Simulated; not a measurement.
# GaAs/InP: short-period superlattices, part 3 of 7

Wanted: band edges and complex bands along the stacking of GaAs/InP. The crystals are GaAs zinc blende(001) and InP zinc blende(001), on a common net of side 4.066 Å (+0.0 % and -3.5 % against typed lattice constants near PBE's). Layer spacings come from each crystal relaxed along the normal on that net, and the joins take bond lengths estimated from both crystals. The stacks are then relaxed. The first steps treat the bulk crystals alone. r2SCAN has lattice constants of its own, so the true strain differs.

r2SCAN DFT, plane waves, PAW files (the session's first sound run).

So far, gap on the k-mesh (eV): step 3 (the bulk crystal and its band edges, strain 0, crystal GaAs zinc blende(001)) 0.724; step 5 (the bulk crystal and its band edges, strain -0.0352, crystal InP zinc …) 1.07; step 7 (band edges of the superlattice, atomic layers of each crystal 2×2, k-mesh 6×6×4) 0.803.

### 8. Minibands and complex bands along the stacking, atomic layers of each crystal 2×2, k-mesh 6×6×4

This step: r2SCAN DFT, plane waves, PAW files; complex bands by layer matching along the plane's normal.

The whole cell is now the period, so open channels are minibands and Im kz is the decay through the stack.

Contents of input.yaml:

```yaml
crystal:
  lattice:
    - [4.0658639918, 0.0, 0.0]
    - [0.0, 4.0658639918, 0.0]
    - [0.0, 0.0, 5.7965932764]
  atoms:
    - { symbol: As, position: [0.5, 0.0, -0.007620774] }
    - { symbol: Ga, position: [0.5, 0.5, 0.2295330226] }
    - { symbol: P, position: [0.0, 0.5, 0.4510839105] }
    - { symbol: In, position: [0.0, 0.0, 0.7132658275] }
kpoints:
  mp_grid: { grid: [6, 6, 4] }
scf:
  occupations: { method: fixed }
  max_iter: 120
hamiltonian:
  xc: r2scan
output:
  eigenvalues: true
  transmission:
    leads: [[0, 0]]
    kpoints: [[0.0, 0.0], [0.5, 0.0]]
    e_range: [-1.5, 2.3]
    de: 0.05
```

Run with:

```bash
> dft run input.yaml --threads 8 --pin off --max-ram 20480MiB --backend cpu --events-out ev --progress --plain --runs-dir out
```

Numbers of over 12 decimals in the logs are rounded to 6 here.

The program printed:

```text
[...]
Crystal: 4 atoms, lattice volume = 95.825 Å³
Basis set: ecut = 500 eV, 2461 PW (Γ), exchange–correlation on 120×120×180 points (64 copies of the dense FFT grid, shifted against one another)
Bands: 28, of which v1, the nominal top of the filled ones, is band 23 counted from 1 (22 counted from 0)
Symmetry: 4 space group operations
[...]
k-points: 48 of 144 (time reversal used)
[...]
SCF iter   1: F=—  HF=-15027.420167 eV  |F-HF|=—  |Δ(HF+E_count)|=         —  Δρ=7.54e-3  dr2=3.46e-2  dr2_τ=1.56e-2  ethr=1.77e-3  ⟨swp⟩=5.2  Hψ=5216  notcnv=0  defer=133
[...]
SCF iter   7: F=-15027.434965 eV  HF=-15027.434965 eV  |F-HF|=3.90e-8  |Δ(HF+E_count)|=   9.52e-7  Δρ=7.86e-6  dr2=7.78e-8  dr2_τ=2.80e-9  ethr=2.17e-10  ⟨swp⟩=8.1  Hψ=7146  notcnv=0
SCF 1 converged in 7 iterations: F = -15027.434965 eV  dr2 = 7.78e-8
[...]
transmission: 8 of 16 steps passed
transmission: 16 of 16 steps passed
SCF converged after 7 iterations
Free energy (F): -15027.434965 eV
[...]
Internal energy: -15027.434965 eV  (E = F + TS)
E sigma→0 (E₀):  -15027.434965 eV
Fermi energy:    7.436552 eV
[...]
--- Band table (eV; the first three rows and the last of 48) ---
  k-point 0: bands = [... 19 lower, 4.7262, 7.1804, 7.3374, 7.4366, 8.2400, 9.2830, 9.5937, 11.5434, ... 1 higher]
  k-point 1: bands = [... 19 lower, 4.9719, 5.5613, 6.7617, 6.8921, 9.2034, 9.5561, 10.3504, 11.1351, ... 1 higher]
  k-point 2: bands = [... 19 lower, 5.1548, 5.4738, 5.9973, 6.2974, 9.4797, 9.8610, 10.8330, 11.3070, ... 1 higher]
  k-point 47: bands = [... 19 lower, 3.9459, 4.0328, 4.1063, 4.1370, 12.0707, 12.1004, 12.1533, 12.2044, ... 1 higher]
--- Transmission ---
  basis      : 177 plane waves across, 8 finite elements along
  points     : 2, as listed
  energies   : 77 from -1.500000 to 2.300000 eV about the Fermi level, 0.050000 eV apart; the leads are filled to 0.401722 eV, and channels, transmission and decay are at 0.400000 eV
  crystal 0  : In1As1Ga1P1, at the sites [0, 0], period 5.7966 Å: whole cells are its period
    offset         : up to 0.0000 Å between an atom of the period and one for which it stands
    channels       : 0.000000e0 a spin
    conductance    : none, the energies end too early or step too widely for 300 K: set another output.transmission.e_range or a lower de, or, where they end at an eighth of basis.ecutwfc, a higher one
    slowest decay  : 0.0690 /Å at (0.0000, 0.0000)
```

Run time: 8.8 s. Hardware: 8 threads of Arm Neoverse V2, shared host; peak memory 1.2 GiB; 65 s of CPU time.

This step gave:

| Quantity | Value |
| --- | --- |
| decay constant at the filling level, zone centre | 0.069 Å⁻¹ |
| decay constant at the filling level, slowest listed point | 0.069 Å⁻¹ |

Lower lead, k parallel (0, 0); values up to 1.5 1/Å, a degenerate pair printed once or twice; energies at which all values exceed this have no row. The Im kz of the slowest decaying states by energy, zero at the highest filled level on the SCF mesh:

| energy (eV) | decay 1 (Å⁻¹) | decay 2 (Å⁻¹) | decay 3 (Å⁻¹) | decay 4 (Å⁻¹) |
| --- | --- | --- | --- | --- |
| -1.5000 | 0.0481 | 0.149 | 0.895 | - |
| -1.2500 | 0.0921 | 0.860 | 1.49 | 1.49 |
| -1.0000 | 0.823 | 1.48 | 1.48 | - |
| -0.7500 | 0.785 | 1.46 | 1.46 | - |
| -0.5000 | 0.746 | 1.44 | 1.44 | - |
| -0.2500 | 0.0107 | 0.705 | 1.43 | 1.43 |
| 0.0000 | 0.0032 | 0.0601 | 0.0987 | 0.661 |
| 0.2500 | 0.0706 | 0.153 | 0.176 | 0.615 |
| 0.5000 | 0.0645 | 0.206 | 0.220 | 0.565 |
| 0.7500 | 0.0316 | 0.239 | 0.250 | 0.509 |
| 1.0000 | 0.262 | 0.270 | 0.447 | 1.34 |
| 1.2500 | 0.277 | 0.284 | 0.374 | 1.32 |
| 1.5000 | 0.279 | 0.286 | 0.292 | 1.30 |
| 1.7500 | 0.125 | 0.290 | 0.296 | 1.29 |
| 2.0000 | 0.0912 | 0.290 | 0.296 | 1.27 |
| 2.2500 | 0.102 | 0.286 | 0.292 | 1.25 |

Lower lead, k parallel (0, 0). The Re kz of states that move upwards by energy, zero at the highest filled level on the SCF mesh:

```
energy (eV)  channel 1 (Å⁻¹)  channel 2 (Å⁻¹)  channel 3 (Å⁻¹)
     -1.400           -0.500           -0.207                -
     -1.200           -0.423           -0.179                -
     -1.000           -0.429           -0.364           -0.151
     -0.800           -0.354           -0.307           -0.122
     -0.600           -0.289           -0.249          -0.0910
     -0.400           -0.224           -0.185          -0.0546
     -0.200           -0.151           -0.103                -
      0.000                -                -                -
      0.200                -                -                -
      0.400                -                -                -
      0.600                -                -                -
      0.800                -                -                -
      1.000           0.0691                -                -
      1.200            0.108                -                -
      1.400            0.146                -                -
      1.600            0.191                -                -
      1.800            0.300                -                -
      2.000            0.236            0.469                -
      2.200           0.0562            0.296                -
```

Lower lead, k parallel (0.5, 0); values up to 1.5 1/Å, a degenerate pair printed once or twice; energies at which all values exceed this have no row. Table of Im kz of the slowest decaying states by energy, zero at the highest filled level on the SCF mesh:

```
energy (eV)  decay 1 (Å⁻¹)  decay 2 (Å⁻¹)  decay 3 (Å⁻¹)  decay 4 (Å⁻¹)
    -1.5000          0.467          0.521           1.06           1.23
    -1.2500          0.276          0.343           1.03           1.19
    -1.0000         0.0925         0.0955          0.339          0.553
    -0.7500          0.128          0.134          0.489          0.625
    -0.5000          0.147          0.158          0.553          0.663
    -0.2500          0.158          0.172          0.589          0.684
     0.0000          0.160          0.181          0.610          0.696
     0.2500          0.156          0.184          0.622          0.701
     0.5000          0.144          0.182          0.628          0.700
     0.7500          0.122          0.174          0.629          0.696
     1.0000         0.0806          0.161          0.627          0.689
     1.2500          0.139          0.622          0.678          0.721
     1.5000          0.104          0.613          0.666          0.684
     1.7500        0.00616          0.602          0.645          0.651
     2.0000          0.589          0.603          0.633          0.736
     2.2500          0.557          0.574          0.613          0.694
```

At the listed wavevectors the last open channel is at -0.05 eV and the next at +0.85 eV on the grid. At +0.40 eV, the grid energy nearest the filling level (the middle of the gap on the SCF mesh), the slowest state at the listed wavevectors decays with κ = 0.069 Å⁻¹, its amplitude falling by e over 14 Å.

### 9. Relaxation, stack GaAs 4 / InP 4, atomic layers of each crystal 4×4

This step: r2SCAN DFT, plane waves, PAW files.

System of this step: GaAs (4) / InP (4). The cell holds 8 atoms: 2 As, 2 Ga, 2 P and 2 In. Cell: a = 4.066 Å, b = 4.066 Å, c = 11.627 Å, α = 90.0°, β = 90.0°, γ = 90.0°. Regions: 0: GaAs, 4 atoms (2 As and 2 Ga); 1: InP, 4 atoms (2 P and 2 In). The structure's axis is c.

The stack is relaxed at a fixed cell, since the spacings at the joins were only estimated. The total length stays as laid.

Contents of input.yaml:

```yaml
crystal:
  lattice:
    - [4.0658639918, 0.0, 0.0]
    - [0.0, 4.0658639918, 0.0]
    - [0.0, 0.0, 11.6271466205]
  atoms:
    - { symbol: As, position: [0.5, 0.0, 0.0] }
    - { symbol: Ga, position: [0.5, 0.5, 0.1201819324] }
    - { symbol: As, position: [0.0, 0.5, 0.2403638648] }
    - { symbol: Ga, position: [0.0, 0.0, 0.3605457971] }
    - { symbol: P, position: [0.5, 0.0, 0.4605520333] }
    - { symbol: In, position: [0.5, 0.5, 0.5911002901] }
    - { symbol: P, position: [0.0, 0.5, 0.7216485469] }
    - { symbol: In, position: [0.0, 0.0, 0.8521968037] }
kpoints:
  mp_grid: { grid: [6, 6, 2] }
scf:
  occupations: { method: fixed }
  max_iter: 120
hamiltonian:
  xc: r2scan
output:
  eigenvalues: false
  forces: true
relax:
  f_tol: 0.02
  max_steps: 40
```

The program printed:

```text
[...]
Crystal: 8 atoms, lattice volume = 192.211 Å³
Basis set: ecut = 500 eV, 4931 PW (Γ), exchange–correlation on 120×120×360 points (64 copies of the dense FFT grid, shifted against one another)
Bands: 56, of which v1, the nominal top of the filled ones, is band 46 counted from 1 (45 counted from 0)
Symmetry: 4 space group operations
[...]
k-points: 32 of 72
[...]
SCF iter   1: F=—  HF=-30054.782896 eV  |F-HF|=—  |Δ(HF+E_count)|=         —  Δρ=7.51e-3  dr2=7.29e-2  dr2_τ=3.09e-2  ethr=1.77e-3  ⟨swp⟩=5.2  Hψ=6136  notcnv=0  defer=232
[...]
SCF iter   6: F=-30054.812614 eV  HF=-30054.812613 eV  |F-HF|=1.06e-6  |Δ(HF+E_count)|=   5.66e-6  Δρ=4.37e-5  dr2=4.86e-6  dr2_τ=9.71e-8  ethr=1.09e-8  ⟨swp⟩=5.0  Hψ=6552  notcnv=0
SCF 1 converged in 6 iterations: F = -30054.812614 eV  dr2 = 4.86e-6
[...]
relax step   1: F+E_penalty+E_count = -30054.81261382 eV  Δ(F+E_penalty+E_count) = +0.000e0 eV  max|allowed force component| = 7.780e-1 eV/Å  Δτ_max = 0.0000 Å  (6 SCF iters, dr2 threshold 1.00e-5 eV, accepted)
[...]
SCF iter   6: F=-30054.841407 eV  HF=-30054.841411 eV  |F-HF|=4.19e-6  |Δ(HF+E_count)|=   2.29e-5  Δρ=5.37e-5  dr2=6.54e-6  dr2_τ=1.57e-7  ethr=4.11e-8  ⟨swp⟩=5.0  Hψ=6465  notcnv=0
SCF 2 converged in 6 iterations: F = -30054.841407 eV  dr2 = 6.54e-6
relax step   2: F+E_penalty+E_count = -30054.84140671 eV  Δ(F+E_penalty+E_count) = -2.879e-2 eV  max|allowed force component| = 7.884e-1 eV/Å  Δτ_max = 0.1156 Å  (6 SCF iters, dr2 threshold 3.78e-5 eV, accepted)
SCF iter   1: F=—  HF=-30054.777320 eV  |F-HF|=—  |Δ(HF+E_count)|=         —  Δρ=4.03e-3  dr2=1.78e-2  dr2_τ=1.13e-1  ethr=1.87e-4  ⟨swp⟩=5.5  Hψ=4131  notcnv=0  defer=192
[...]
SCF iter   5: F=-30054.892236 eV  HF=-30054.892233 eV  |F-HF|=3.21e-6  |Δ(HF+E_count)|=   3.82e-5  Δρ=7.30e-5  dr2=9.58e-6  dr2_τ=3.05e-7  ethr=4.22e-8  ⟨swp⟩=3.5  Hψ=7094  notcnv=0
SCF 3 converged in 5 iterations: F = -30054.892236 eV  dr2 = 9.58e-6
relax step   3: F+E_penalty+E_count = -30054.89223613 eV  Δ(F+E_penalty+E_count) = -5.083e-2 eV  max|allowed force component| = 1.327e-1 eV/Å  Δτ_max = 0.0549 Å  (5 SCF iters, dr2 threshold 3.89e-5 eV, accepted)
[...]
relax step   4: F+E_penalty+E_count = -30054.89370293 eV  Δ(F+E_penalty+E_count) = -1.467e-3 eV  max|allowed force component| = 3.922e-2 eV/Å  Δτ_max = 0.0118 Å  (5 SCF iters, dr2 threshold 1.10e-6 eV, accepted)
SCF iter   1: F=—  HF=-30054.893603 eV  |F-HF|=—  |Δ(HF+E_count)|=         —  Δρ=2.20e-4  dr2=4.49e-5  dr2_τ=1.56e-4  ethr=4.75e-7  ⟨swp⟩=3.0  Hψ=3471  notcnv=0  defer=192
[...]
SCF iter   5: F=-30054.893802 eV  HF=-30054.893802 eV  |F-HF|=5.42e-9  |Δ(HF+E_count)|=   7.59e-8  Δρ=3.83e-6  dr2=3.35e-8  dr2_τ=1.02e-9  ethr=1.09e-10  ⟨swp⟩=5.0  Hψ=6457  notcnv=0
SCF 5 converged in 5 iterations: F = -30054.893802 eV  dr2 = 3.35e-8
relax step   5: F+E_penalty+E_count = -30054.89380196 eV  Δ(F+E_penalty+E_count) = -9.903e-5 eV  max|allowed force component| = 6.730e-3 eV/Å  Δτ_max = 0.0031 Å  (5 SCF iters, accepted)
[...]
SCF iter   2: F=-30054.893802 eV  HF=-30054.893802 eV  |F-HF|=5.51e-9  |Δ(HF+E_count)|=   5.73e-9  Δρ=2.28e-6  dr2=1.31e-8  dr2_τ=1.44e-10  ethr=3.64e-11  ⟨swp⟩=4.0  Hψ=4951  notcnv=0
SCF 6 converged in 2 iterations: F = -30054.893802 eV  dr2 = 1.31e-8
SCF converged after 2 iterations
Free energy (F): -30054.893802 eV
[...]
Internal energy: -30054.893802 eV  (E = F + TS)
E sigma→0 (E₀):  -30054.893802 eV
Fermi energy:    7.402958 eV
[...]
--- Forces (eV/Å), atoms counted from 1 ---
  atom   1  As     0.00000000     0.00000000     0.00619278
  atom   2  Ga     0.00000000     0.00000000    -0.00670580
  atom   3  As     0.00000000     0.00000000    -0.00009252
  atom   4  Ga     0.00000000     0.00000000     0.00036851
  atom   5  P      0.00000000     0.00000000    -0.00185277
  atom   6  In     0.00000000     0.00000000    -0.00265965
  atom   7  P      0.00000000     0.00000000    -0.00010675
  atom   8  In     0.00000000     0.00000000     0.00483930
  max |Σ_I F_I| component: 1.69e-5 eV/Å
--- Relaxed structure (5 steps of the walk, 5 accepted, 0 SCFs on fresh bases) ---
  F+E_penalty+E_count = -30054.89380196 eV   max|allowed force component| = 6.730e-3 eV/Å
  atoms:
    - { symbol: As, position: [0.5, 0.0, -0.00349709] }
    - { symbol: Ga, position: [0.5, 0.5, 0.115219] }
    - { symbol: As, position: [0.0, 0.5, 0.235026] }
    - { symbol: Ga, position: [0.0, 0.0, 0.354810] }
    - { symbol: P, position: [0.5, 0.0, 0.465240] }
    - { symbol: In, position: [0.5, 0.5, 0.596456] }
    - { symbol: P, position: [0.0, 0.5, 0.726638] }
    - { symbol: In, position: [0.0, 0.0, 0.856697] }
[...]
```

It took 26 s on 8 threads; peak memory 1.2 GiB; 3.2 min of CPU time.

Step by step:

```csv
step,energy less that of the first step (eV),largest force component (eV/Å)
1,0.0000,0.7780
2,-0.0288,0.7884
3,-0.0796,0.1327
4,-0.0811,0.0392
5,-0.0812,0.0067
```

The run keeps the 4 symmetry operations that it works with, so distortions that break them were not tested.

The atoms that moved most (Å):

```
atom     dx     dy      dz  length
 Ga4  0.000  0.000  -0.067   0.067
 In6  0.000  0.000   0.062   0.062
 As3  0.000  0.000  -0.062   0.062
  P7  0.000  0.000   0.058   0.058
 Ga2  0.000  0.000  -0.058   0.058
  P5  0.000  0.000   0.055   0.055
 In8  0.000  0.000   0.052   0.052
 As1  0.000  0.000  -0.041   0.041
```

This step gave:

| Quantity | Value |
| --- | --- |
| free energy | -30054.8938 eV |
| Fermi energy | 7.403 eV |

The largest force component on a free atom ends at 0.0067 eV/Å.

### 10. Band edges of the superlattice, atomic layers of each crystal 4×4, k-mesh 6×6×2

Another period, with its own band edges.

Contents of input.yaml:

```yaml
crystal:
  lattice:
    - [4.0658639918, 0.0, 0.0]
    - [0.0, 4.0658639918, 0.0]
    - [0.0, 0.0, 11.6271466205]
  atoms:
    - { symbol: As, position: [0.5, 0.0, -0.0034970933] }
    - { symbol: Ga, position: [0.5, 0.5, 0.1152193667] }
    - { symbol: As, position: [0.0, 0.5, 0.235026472] }
    - { symbol: Ga, position: [0.0, 0.0, 0.3548098391] }
    - { symbol: P, position: [0.5, 0.0, 0.4652397139] }
    - { symbol: In, position: [0.5, 0.5, 0.5964563679] }
    - { symbol: P, position: [0.0, 0.5, 0.7266376978] }
    - { symbol: In, position: [0.0, 0.0, 0.8566969043] }
kpoints:
  mp_grid: { grid: [6, 6, 2] }
  band_path: { path: [VBM, CBM], npoints: 24 }
scf:
  occupations: { method: fixed }
  max_iter: 120
hamiltonian:
  xc: r2scan
output:
  eigenvalues: true
  write_potential: true
  write_density: true
  volumetric_format: npy
```

The program printed:

```text
[...]
Crystal: 8 atoms, lattice volume = 192.211 Å³
Basis set: ecut = 500 eV, 4931 PW (Γ), exchange–correlation on 120×120×360 points (64 copies of the dense FFT grid, shifted against one another)
Bands: 56, of which v1, the nominal top of the filled ones, is band 46 counted from 1 (45 counted from 0)
Symmetry: 4 space group operations
[...]
k-points: 32 of 72
[...]
SCF iter   1: F=—  HF=-30054.863398 eV  |F-HF|=—  |Δ(HF+E_count)|=         —  Δρ=7.46e-3  dr2=6.63e-2  dr2_τ=3.11e-2  ethr=1.77e-3  ⟨swp⟩=5.2  Hψ=6234  notcnv=0  defer=227
[...]
SCF iter   8: F=-30054.893802 eV  HF=-30054.893802 eV  |F-HF|=1.37e-8  |Δ(HF+E_count)|=   3.67e-8  Δρ=3.37e-6  dr2=4.23e-8  dr2_τ=1.46e-9  ethr=1.09e-10  ⟨swp⟩=11.8  Hψ=8561  notcnv=0
SCF 1 converged in 8 iterations: F = -30054.893802 eV  dr2 = 4.23e-8
[...]
SCF converged after 8 iterations
Free energy (F): -30054.893802 eV
[...]
Internal energy: -30054.893802 eV  (E = F + TS)
E sigma→0 (E₀):  -30054.893802 eV
Fermi energy:    7.402941 eV
[...]
--- Band table (eV; the first three rows and the last of 32) ---
  k-point 0: bands = [... 42 lower, 5.7792, 7.1970, 7.3088, 7.4029, 8.2400, 9.0803, 9.3063, 9.9388, ... 6 higher]
  k-point 1: bands = [... 42 lower, 6.4183, 6.5657, 6.8548, 7.0684, 8.9943, 9.1950, 9.7950, 9.8468, ... 6 higher]
  k-point 2: bands = [... 42 lower, 5.7816, 5.8949, 6.6608, 7.3146, 9.2432, 9.4793, 10.2077, 10.4109, ... 6 higher]
  k-point 31: bands = [... 42 lower, 4.4067, 4.4298, 4.4464, 4.4723, 9.9165, 10.0413, 10.2822, 10.3194, ... 6 higher]
```

Elapsed: 36 s, on 8 threads; peak memory 1.4 GiB; 4.6 min of CPU time.

Numbers from this step:

```
gap on the k-mesh : 0.8370 eV
gap on path       : 0.8370 eV, by band count; negative where bands overlap
```

Levels at VBM (eV): -6.56, -3.90, -3.89, -2.82, -2.71, -1.73, -1.70, -1.65, -1.62, -0.21, -0.09, 0.00, 0.84, 1.68, 1.90, 2.54, 2.65, 3.40, 3.47, 4.10, 4.14, 4.25.

The searched edges give 0.837 eV, as on the mesh.

Between step 7 and this run (8 atoms and atomic layers of each crystal 4×4) the value for the gap on the k-mesh moves from 0.803 eV to 0.837 eV.

(Continued in part 4 of 7.)

[Logs are printed without paths, hosts, clocks, repeated set-up lines and the standing remarks that a program may print on its own settings, such as how far it seeks lower states.]

[Hosts, paths, dates, database ids (printed as entryN), source tags and the programs' standing remarks are cut or masked in the printed files.]
